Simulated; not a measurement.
# BN (model cell, started as CsCl type): phonon inputs changed

Wanted: the effect of changed and faulty phonon settings on BN (model cell, started as CsCl type).

Calculated with an electronic-structure code; DFT PBEsol, scalar-relativistic, plane waves, PAW; PAW set soft_1.

The structure was built from a prototype and need not be the compound's stable phase.

**1. Starting point**

It takes space group Pm-3m (No. 221, cubic). Conventional cell: a = 2.300 Å, b = 2.300 Å, c = 2.300 Å, α = 90.00°, β = 90.00°, γ = 90.00°. Nearest to B lie 8 N at 1.99 Å. N has 8 B at 1.99 Å nearest. Farther neighbours and most contacts between anions are not listed.

**2. Zone-centre response**

The cell comes from relaxations at this level that are not shown. The zone centre comes first: it holds the modes that light can see, as far as symmetry allows. No field response is asked, since the mesh shows no gap.

input.yaml

```yaml
crystal:
  lattice:
    - [2.3002356086, 0.0, 0.0]
    - [0.0, 2.3002356086, 0.0]
    - [0.0, 0.0, 2.3002356086]
  atoms:
    - { symbol: B, position: [0.0, 0.0, 0.0] }
    - { symbol: "N", position: [0.5, 0.5, 0.5] }
kpoints:
  mp_grid: { grid: [20, 20, 20] }
hamiltonian:
  xc: pbesol
  pseudopotentials: { kind: paw, paw: { folder: soft_1 }, xc_functional: pbe }
scf:
  occupations: { method: methfessel_paxton, width: 0.2 }
output:
  eigenvalues: true
phonons:
  method: dfpt
```

On the command line:

```console
$ dft run input.yaml --threads 4 --pin off --max-ram 10240MiB --backend cpu --events-out ev --progress --plain --runs-dir out
```

Numbers of over 12 decimals in the logs are rounded to 6 here.

The program printed:

```text
Engine: dft, x86_64-unknown-linux-gnu
Pseudopotentials: kind: paw
Pseudopotential: B, paw, valence charge 3, recommended cutoff 420 eV (normal), soft_1/B.paw
Pseudopotential: N, paw, valence charge 5, recommended cutoff 420 eV (normal), soft_1/N.paw
Functional definition: PBEsol
  exchange = pbesol_x
  correlation = pbesol_c
Crystal: 2 atoms, lattice volume = 12.171 Å³
Basis set: ecut = 420 eV, 251 PW (Γ), exchange–correlation on 32×32×32 points (8 copies of the dense FFT grid, shifted against one another)
Bands: 8, of which v1, the nominal top of the filled ones, is band 4 counted from 1 (3 counted from 0)
Symmetry: 48 space group operations
k-points: 726 of 8000 (irreducible under 8 space group operations, time reversal used)
Non-local potential: B, projectors of the file, l = 0: 2, l = 1: 2, l = 2: 1
Non-local potential: N, projectors of the file, l = 0: 2, l = 1: 2, l = 2: 1
PAW form: soft (Blöchl's): semilocal exchange-correlation on the pseudo side does not see the compensation charge
PAW frozen core: B, regenerated for the run's functional, and the local potential with it (the file was generated under x = pbe(κ = 0.804, μ = 0.219515), c = pbe(β = 0.066725))
PAW frozen core: N, regenerated for the run's functional, and the local potential with it (the file was generated under x = pbe(κ = 0.804, μ = 0.219515), c = pbe(β = 0.066725))
PAW one-centre angular grid: B, 110 points (default); XC on 64 Gauss nodes
PAW one-centre angular grid: N, 110 points (default); XC on 64 Gauss nodes
Initial density: superposition of atomic densities (chi_scale 0.1, normalization cell, long waves kept (reshape's long-wave potential 0.00 eV rms))
Initial wavefunctions: pseudopotential atomic-orbital guess
Functional: x = pbesol(κ = 0.804, μ = 0.123457), c = pbesol(β = 0.046)
SCF iter   1: F=—  HF=-526.609650 eV  |F-HF|=—  |Δ(HF+E_count)|=         —  Δρ=6.68e-2  dr2=5.85e-1  ethr=3.10e-3  ⟨swp⟩=4.1  Hψ=33039  notcnv=0
preconditioner: auto → none  [metal: Δε(μ)=0.009 eV  Ē_g=14.530 eV  σ=0.200 eV  W_gap=0.04  n_scr=0 (ndim 8)  ℏωp=30.1 eV  f_vac=0.000  D(μ)=0.66/eV (n_scr^D=6)]
SCF iter   2: F=—  HF=-526.520524 eV  |F-HF|=—  |Δ(HF+E_count)|=   8.91e-2  S|Δr|=    0.00e0  Δρ=3.12e-2  dr2=1.26e-1  ethr=3.10e-3  ⟨swp⟩=1.9  Hψ=12915  notcnv=0
SCF iter   3: F=—  HF=-526.498100 eV  |F-HF|=—  |Δ(HF+E_count)|=   2.24e-2  S|Δr|=    0.00e0  Δρ=1.63e-3  dr2=7.42e-5  ethr=1.58e-3  ⟨swp⟩=2.0  Hψ=8052  notcnv=0
SCF iter   4: F=—  HF=-526.498021 eV  |F-HF|=—  |Δ(HF+E_count)|=   7.90e-5  S|Δr|=    0.00e0  Δρ=2.97e-4  dr2=1.03e-5  ethr=9.28e-7  ⟨swp⟩=2.2  Hψ=8910  notcnv=0
SCF iter   5: F=—  HF=-526.498019 eV  |F-HF|=—  |Δ(HF+E_count)|=   2.00e-6  S|Δr|=    0.00e0  Δρ=2.40e-5  dr2=3.21e-8  ethr=1.28e-7  ⟨swp⟩=1.1  Hψ=5997  notcnv=0
SCF iter   6: F=—  HF=-526.498019 eV  |F-HF|=—  |Δ(HF+E_count)|=   7.77e-8  S|Δr|=    0.00e0  Δρ=2.12e-6  dr2=2.86e-10  ethr=4.01e-10  ⟨swp⟩=2.1  Hψ=7717  notcnv=0
SCF iter   7: F=—  HF=-526.498019 eV  |F-HF|=—  |Δ(HF+E_count)|=  4.24e-11  S|Δr|=    0.00e0  Δρ=4.29e-7  dr2=1.46e-11  ethr=1.00e-12  ⟨swp⟩=5.0  Hψ=19830  notcnv=0
SCF iter   8: F=-526.498019 eV  HF=-526.498019 eV  |F-HF|=0.00e0  |Δ(HF+E_count)|=  3.75e-12  S|Δr|=    0.00e0  Δρ=4.24e-8  dr2=1.44e-13  ethr=1.00e-12  ⟨swp⟩=4.0  Hψ=17583  notcnv=0
SCF 1 converged in 8 iterations: F = -526.498019 eV  dr2 = 1.44e-13
  greatest PAW one-centre occupation: 0.837 electrons in one spin orbital (limit 2), on the N atom at site 1 (counted from 0), in its partial waves of l = 0
DFPT response loops at Γ: preconditioner auto → Kerker (q_TF=auto, 2.544 Å⁻¹) (partly filled bands, converged f_vac=0.000); β = 1.00, the filter's whole step (`scf.mixing.beta` (0.50) is not read by the response loops under this deck's `scf.mixing.preconditioner`; to damp them name `kerker` or `kerker_dos`, under which they read `scf.mixing.beta`, and type it under 1.00, their step now; both keys bind the ground state too); Broyden in place of MSR1
SCF converged after 8 iterations
Stability not checked: this state was not tested for a lower state beside it, because cold or Methfessel-Paxton smearing, or corrected tetrahedra, fill the levels in a way that the test cannot read (fill_not_monotonic; see scf.lower_state_search)
Free energy (F): -526.498019 eV
Harris-Foulkes:  -526.498019 eV  (|F-HF|=0.00e0)
Internal energy: -526.497847 eV  (E = F + TS)
E sigma→0 (E₀):  -526.497976 eV
Entropy (-TS):   -0.000172 eV (-0.086 meV/atom)
Fermi energy:    12.956742 eV
--- Per-component energies (eV) ---
  E_band       = 38.606060
  E_kinetic    = 169.848752
  E_local      = -111.832988  (includes V_loc(G=0)·N_el)
  E_nonlocal   = 45.426127
  E_hartree    = 34.046824
  E_xc         = -90.129669
  E_vxc        = -111.774584  (∫ρ·V_xc dr)
  E_paw        = -196.648986  (= ΣΔE_a)
  E_vpaw       = -21.155629  (= ΣTr[D̂ρ^β])
  E_aug_tail   = 0.000736  (compensation charges beyond the density's cutoff)
  E_ewald      = -377.251454
  E_core_change = 0.042810  (= ΣΔE_core)
  E_smearing   = -0.000172  (= −TS)
  E_closure    = -0.000000  (closes the sum)
  Σ components = -526.498019   (vs F -526.498019, Δ=0.00e0)
--- Band table (eV; the first three rows and the last of 726) ---
  k-point 0: bands = ["-8.4756", "10.8211", "10.8211", "10.8211", "14.9060", "24.3173", "24.3173", "24.3173"]
  k-point 1: bands = ["-8.4211", "10.3846", "10.8675", "10.8675", "15.1024", "23.9048", "24.2366", "24.2366"]
  k-point 2: bands = ["-8.2581", "9.3178", "11.0052", "11.0052", "15.5027", "23.4182", "23.9973", "23.9973"]
  k-point 725: bands = ["2.1172", "7.9019", "7.9019", "7.9019", "11.4786", "11.4786", "11.4786", "16.4079"]
--- Phonons (Γ-DFPT): 2 representative perturbations + reference, on 726 of 8000 k-points (Σ response iterations 6) ---
  k mesh reduced under 8 symmetry operations, with k and −k counted as one. Each operation leaves every solved perturbation unchanged. A smaller set is not used because it would not reduce the number of displacements times k-points to solve
  ASR residual: 1.747e-5 → 0.000e0 eV/Å²; symmetrization residual: 1.779e-7 eV/Å²
  ASR residual per site (eV/Å²): 1.75e-5 4.94e-6
  Γ frequencies (cm⁻¹): -777.02 -777.02 -777.02 0.00 0.00 0.00
  non-analytic LO–TO correction: not included (Born effective charges unavailable; polar crystals: no LO–TO splitting at Γ)
```

The job ended after 3.9 s (4 threads of Intel Xeon Platinum 8375C at 2.90GHz (Ice Lake), shared host; peak memory 0.56 GiB; 13 s of CPU time).

The column dr2 measures how far the density is from self-consistency, as an energy; F and HF (Harris–Foulkes) agree once it is small.

Numbers from this step:

```yaml
volume_per_atom: 6.085 Å³
gap_on_the_k_mesh: 0 eV
sum_rule_residual_before_enforcement: 1.75e-5 eV/Å²
point_group: m-3m
highest_optical_mode_at_the_zone_centre_no_lo_to_term: -777.0 cm⁻¹
lowest_optical_zone_centre_mode: -777.0 cm⁻¹
```

Patterns of degenerate modes are one choice out of their space. Modes at Γ, with each element's share of the kinetic energy (negative means imaginary):

| mode | frequency (cm⁻¹) | symmetry | B % | N % |
| --- | --- | --- | --- | --- |
| 1 | -777.0 | T1u | 56 | 44 |
| 2 | -777.0 | T1u | 56 | 44 |
| 3 | -777.0 | T1u | 56 | 44 |
| 4 | 0.0 | acoustic | 44 | 56 |
| 5 | 0.0 | acoustic | 44 | 56 |
| 6 | 0.0 | acoustic | 44 | 56 |

Displacements in mode 1 (-777.0 cm⁻¹), the largest set to 1:
```
B1   0.00  0.00  1.00
N2   0.00  0.00 -0.77
```

Before it was imposed, the acoustic sum rule was missed by 1.7e-5 eV/Å². Small misses are needed for a sound result but don't prove that mesh and cutoff are converged. The lowest optical mode is imaginary, 777.0i cm⁻¹, so the energy falls along it.

**3. Response at finite wavevector**

Stability and thermal properties need the whole zone. Linear response on a 4×4×4 q mesh gives force constants as far as a supercell of that size would.

input.yaml: that of step 2 with these lines changed.

```diff
@@ -19 +19,8 @@
   method: dfpt
+  qmesh: [4, 4, 4]
+  temperatures: { t_max: 1000, t_step: 50 }
+  qpath:
+    path:
+      - [[0.0, 0.0, 0.0], [0.0, 0.5, 0.0], [0.5, 0.5, 0.0], [0.0, 0.0, 0.0], [0.5, 0.5, 0.5], [0.0, 0.5, 0.0]]
+      - [[0.5, 0.5, 0.5], [0.5, 0.5, 0.0]]
+    npoints: 10
```

The program printed:

```text
[...]
Crystal: 2 atoms, lattice volume = 12.171 Å³
Basis set: ecut = 420 eV, 251 PW (Γ), exchange–correlation on 32×32×32 points (8 copies of the dense FFT grid, shifted against one another)
Bands: 8, of which v1, the nominal top of the filled ones, is band 4 counted from 1 (3 counted from 0)
Symmetry: 48 space group operations
k-points: 286 of 8000
[...]
SCF iter   1: F=—  HF=-526.609646 eV  |F-HF|=—  |Δ(HF+E_count)|=         —  Δρ=6.68e-2  dr2=5.85e-1  ethr=3.10e-3  ⟨swp⟩=4.2  Hψ=13088  notcnv=0
[...]
SCF iter   8: F=-526.498019 eV  HF=-526.498019 eV  |F-HF|=2.27e-13  |Δ(HF+E_count)|=  3.75e-12  S|Δr|=    0.00e0  Δρ=4.39e-8  dr2=1.53e-13  ethr=1.00e-12  ⟨swp⟩=4.0  Hψ=6950  notcnv=0
SCF 1 converged in 8 iterations: F = -526.498019 eV  dr2 = 1.53e-13
[...]
iter 1 solved again at ethr=5.29e-8 eV; its pass at ethr=3.10e-3 eV (dr2=4.23e-6 eV) is discarded
SCF iter   1: F=—  HF=-526.498019 eV  |F-HF|=—  |Δ(HF+E_count)|=         —  Δρ=2.59e-7  dr2=3.49e-12  ethr=5.29e-8  ⟨swp⟩=2.1  Hψ=18675  notcnv=0
eigensolver tolerance schedule: the retry pair's looser diagonalisation over-reported the residual by 1210954.57 of it (diagonalisation noise at an unbounded share of the residual, at the tolerance the schedule requests for it); recorded, not acted on — ethr = c·dr2/N_el stays at c = 1.0e-1
[...]
SCF iter   2: F=—  HF=-526.498019 eV  |F-HF|=—  |Δ(HF+E_count)|=   2.00e-7  S|Δr|=    0.00e0  Δρ=1.91e-7  dr2=2.26e-12  ethr=1.00e-12  ⟨swp⟩=4.1  Hψ=8853  notcnv=0
SCF iter   3: F=-526.498019 eV  HF=-526.498019 eV  |F-HF|=7.96e-13  |Δ(HF+E_count)|=  1.14e-13  S|Δr|=    0.00e0  Δρ=1.25e-7  dr2=9.64e-13  ethr=1.00e-12  ⟨swp⟩=1.0  Hψ=5747  notcnv=0
SCF 2 converged in 3 iterations: F = -526.498019 eV  dr2 = 9.64e-13
phonons: the bands overlap, so this run is a metal and interpolates without the dipole-dipole term. If the crystal is really an insulator or semiconductor, its LO-TO splitting is missing
NSCF: frozen V_eff on 286 k-points
[...]
DFPT response loops at q = (0, 0, 0) (fractional): preconditioner auto → Kerker (q_TF=auto, 2.544 Å⁻¹) (partly filled bands, converged f_vac=0.000); β = 1.00, the filter's whole step (`scf.mixing.beta` (0.50) is not read by the response loops under this deck's `scf.mixing.preconditioner`; to damp them name `kerker` or `kerker_dos`, under which they read `scf.mixing.beta`, and type it under 1.00, their step now; both keys bind the ground state too); Broyden in place of MSR1
[...]
SCF converged after 8 iterations
[...]
Free energy (F): -526.498019 eV
[...]
Internal energy: -526.497847 eV  (E = F + TS)
E sigma→0 (E₀):  -526.497976 eV
Entropy (-TS):   -0.000172 eV (-0.086 meV/atom)
Fermi energy:    12.956742 eV
[...]
--- Band table (eV; the first three rows and the last of 286) ---
[...]
--- Phonons (Γ-DFPT): 2 representative perturbations + reference (Σ response iterations 6) ---
  ASR residual: 1.827e-5 → 0.000e0 eV/Å²; symmetrization residual: 1.822e-7 eV/Å²
  ASR residual per site (eV/Å²): 1.83e-5 5.70e-6
  Γ frequencies (cm⁻¹): -777.02 -777.02 -777.02 0.00 0.00 0.00
--- Phonons (arbitrary-q DFPT): 10 irreducible q on the 4×4×4 mesh ---
  q = [0.0000, 0.0000, 0.0000] (star 1, of the zone-centre solve; hermiticity 2.69e-8, symmetrization 1.02e-14): -777.02 -777.02 -777.02 0.00 0.00 0.00
  q = [0.0000, 0.0000, 0.2500] (star 6, 4 solved perturbations in 7480 linear systems a pass and spin channel, the states on 2420 of 8000 k-point pairs; hermiticity 3.89e-8, symmetrization 3.31e-15): -774.13 -774.13 -618.57 -272.71 -272.71 352.86
[...]
q = [0.0000, 0.2500, -0.5000] (star 12, 6 solved perturbations on 2420 of 8000 k-point pairs; hermiticity 2.02e-8, symmetrization 1.07e-9): -966.61 -678.24 -585.84 -510.85 212.60 467.53
[...]
sum rule: each row above includes the acoustic sum rule's correction from the zone centre's row sums; it moved no ω² by more than (0.68 cm⁻¹)²
  mesh force constants: q→R imaginary residual 3.88e-18; ASR residual 1.827e-5 → 0.000e0 eV/Å²; symmetrization residual 1.599e-14 eV/Å²
  interpolated dispersion: 62 rows × 6 modes
  density of states and harmonic sums: on the 28×28×28 q-mesh, interpolated from the force constants of a 4×4×4 supercell (no non-analytic term)
  largest difference from the sums on the solved wave vectors: F 6.03e-3 eV, S 1.48e-5 and C_V 8.65e-6 eV/K
  zero-point energy: 0.034211 eV/cell   skipped modes (ω ≤ 0): 2998, of them read as no rigid motion or as one in doubt: 2995 (4.445e0 modes/cell left out, lowest -1311.16 cm⁻¹)   left out of the sums: 7.41e-1 of the cell's modes: C_V's classical limit lies that fraction below 3 k_B per atom; for a crystal, a wire or a layer, F and S can be off by more, and a phonons.interpolated_qmesh denser along its periods is the remedy for the sampling
```

It took 99 s on 4 threads; peak memory 1.5 GiB.

This step gave:

| Item | Value |
| --- | --- |
| sum-rule residual before enforcement | 1.83e-5 eV/Å² |
| lowest frequency on the path | -1311 cm⁻¹ |
| highest frequency on the path or at a solved wavevector | 503.4 cm⁻¹ |
| lowest mode on the q mesh (acoustic modes at Γ apart) | -1311 cm⁻¹ |

Frequencies (cm⁻¹) solved at each irreducible wavevector; negative means imaginary. Frequencies by wavevector, by row:

| q in reciprocal lattice units | star | mode 1 | mode 2 | mode 3 | mode 4 | mode 5 | mode 6 |
| --- | --- | --- | --- | --- | --- | --- | --- |
| 0 0 0 | 1 | -777 | -777 | -777 | 0 | 0 | 0 |
| 0 0 0.25 | 6 | -774.1 | -774.1 | -618.6 | -272.7 | -272.7 | 352.9 |
| 0 0 -0.5 | 3 | -786.5 | -786.5 | -441.5 | -441.5 | -164.7 | 478.1 |
| 0 0.25 0.25 | 12 | -795.9 | -723.1 | -483.8 | -424.2 | -246.8 | 331.3 |
| 0 0.25 -0.5 | 12 | -966.6 | -678.2 | -585.8 | -510.9 | 212.6 | 467.5 |
| 0 -0.5 -0.5 | 3 | -1311 | -699.6 | -649.3 | -649.3 | 503.4 | 503.4 |
| 0.25 0.25 0.25 | 8 | -630.3 | -629.9 | -629.9 | -360.8 | 215.3 | 215.3 |
| 0.25 0.25 -0.5 | 12 | -812.2 | -631.2 | -489.6 | -351 | 285.1 | 434.2 |
| 0.25 -0.5 -0.5 | 6 | -704.1 | -522.3 | -522.3 | -462.1 | 457.3 | 457.3 |
| -0.5 -0.5 -0.5 | 1 | -182.3 | -182.3 | -182.3 | 147.4 | 147.4 | 147.4 |

Symmetry leaves 10 wavevectors to solve. The lowest mode among them, the acoustic zeros apart, lies at q = (0, -0.5, -0.5) and is imaginary, 1311.2i cm⁻¹, so the energy falls along it.

**4. Test: three SCF iterations**

The change under test: three SCF iterations. The ground state may not be reached. Against the base run the input also has no q mesh.

input.yaml, the sections that differ from step 3:

```yaml
scf:
  occupations: { method: methfessel_paxton, width: 0.2 }
  max_iter: 3
phonons:
  method: dfpt
# crystal, kpoints, hamiltonian, output: as in step 3
```

The program printed:

```text
Engine: dft, x86_64-unknown-linux-gnu
Pseudopotentials: kind: paw
Pseudopotential: B, paw, valence charge 3, recommended cutoff 420 eV (normal), soft_1/B.paw
Pseudopotential: N, paw, valence charge 5, recommended cutoff 420 eV (normal), soft_1/N.paw
Functional definition: PBEsol
  exchange = pbesol_x
  correlation = pbesol_c
Crystal: 2 atoms, lattice volume = 12.171 Å³
Basis set: ecut = 420 eV, 251 PW (Γ), exchange–correlation on 32×32×32 points (8 copies of the dense FFT grid, shifted against one another)
Bands: 8, of which v1, the nominal top of the filled ones, is band 4 counted from 1 (3 counted from 0)
Symmetry: 48 space group operations
k-points: 726 of 8000 (irreducible under 8 space group operations, time reversal used)
Non-local potential: B, projectors of the file, l = 0: 2, l = 1: 2, l = 2: 1
Non-local potential: N, projectors of the file, l = 0: 2, l = 1: 2, l = 2: 1
PAW form: soft (Blöchl's): semilocal exchange-correlation on the pseudo side does not see the compensation charge
PAW frozen core: B, regenerated for the run's functional, and the local potential with it (the file was generated under x = pbe(κ = 0.804, μ = 0.219515), c = pbe(β = 0.066725))
PAW frozen core: N, regenerated for the run's functional, and the local potential with it (the file was generated under x = pbe(κ = 0.804, μ = 0.219515), c = pbe(β = 0.066725))
PAW one-centre angular grid: B, 110 points (default); XC on 64 Gauss nodes
PAW one-centre angular grid: N, 110 points (default); XC on 64 Gauss nodes
Initial density: superposition of atomic densities (chi_scale 0.1, normalization cell, long waves kept (reshape's long-wave potential 0.00 eV rms))
Initial wavefunctions: pseudopotential atomic-orbital guess
Functional: x = pbesol(κ = 0.804, μ = 0.123457), c = pbesol(β = 0.046)
SCF iter   1: F=—  HF=-526.609369 eV  |F-HF|=—  |Δ(HF+E_count)|=         —  Δρ=6.66e-2  dr2=5.82e-1  ethr=3.10e-3  ⟨swp⟩=3.0  Hψ=64037  notcnv=0
preconditioner: auto → none  [metal: Δε(μ)=0.009 eV  Ē_g=14.530 eV  σ=0.200 eV  W_gap=0.04  n_scr=0 (ndim 8)  ℏωp=30.1 eV  f_vac=0.000  D(μ)=0.66/eV (n_scr^D=6)]
SCF iter   2: F=—  HF=-526.520673 eV  |F-HF|=—  |Δ(HF+E_count)|=   8.87e-2  S|Δr|=    0.00e0  Δρ=3.13e-2  dr2=1.27e-1  ethr=3.10e-3  ⟨swp⟩=3.0  Hψ=37964  notcnv=0
SCF iter   3: F=—  HF=-526.497969 eV  |F-HF|=—  |Δ(HF+E_count)|=   2.27e-2  S|Δr|=    0.00e0  Δρ=1.59e-3  dr2=6.86e-5  ethr=1.59e-3  ⟨swp⟩=3.0  Hψ=38467  notcnv=0
Error: did not converge after 3 iterations: dr2 = 6.86e-5 (threshold 1.00e-11), under the density mixer `msr1`, which `scf.mixing.algorithm: auto` chose by the deck's other keys (type `scf.mixing.algorithm: msr1` to keep it); raise `scf.max_iter`, which need not help a stalled SCF, or adjust the mixing (`scf.mixing`) or, under a smearing, its width (`scf.occupations.width`, in either direction: another width is another result); this SCF holds its density and magnetisation to the symmetry operations that it keeps, and cannot end on a state that breaks one of them: if the state sought breaks one, re-run with `crystal.symmetry.detect: [rest of the remark cut]
```

The job ended after 1.2 s (4 threads; peak memory 0.38 GiB).

No converged result was reached; the numbers in the log don't describe the system.

The fault put into the input: too few SCF iterations.

(Part 1 of 2 ends here.)

[Logs are printed without paths, hosts, clocks, repeated set-up lines and the standing remarks that a program may print on its own settings, such as how far it seeks lower states.]

[Hosts, paths, dates, database ids (printed as entryN), source tags and the programs' standing remarks are cut or masked in the printed files.]
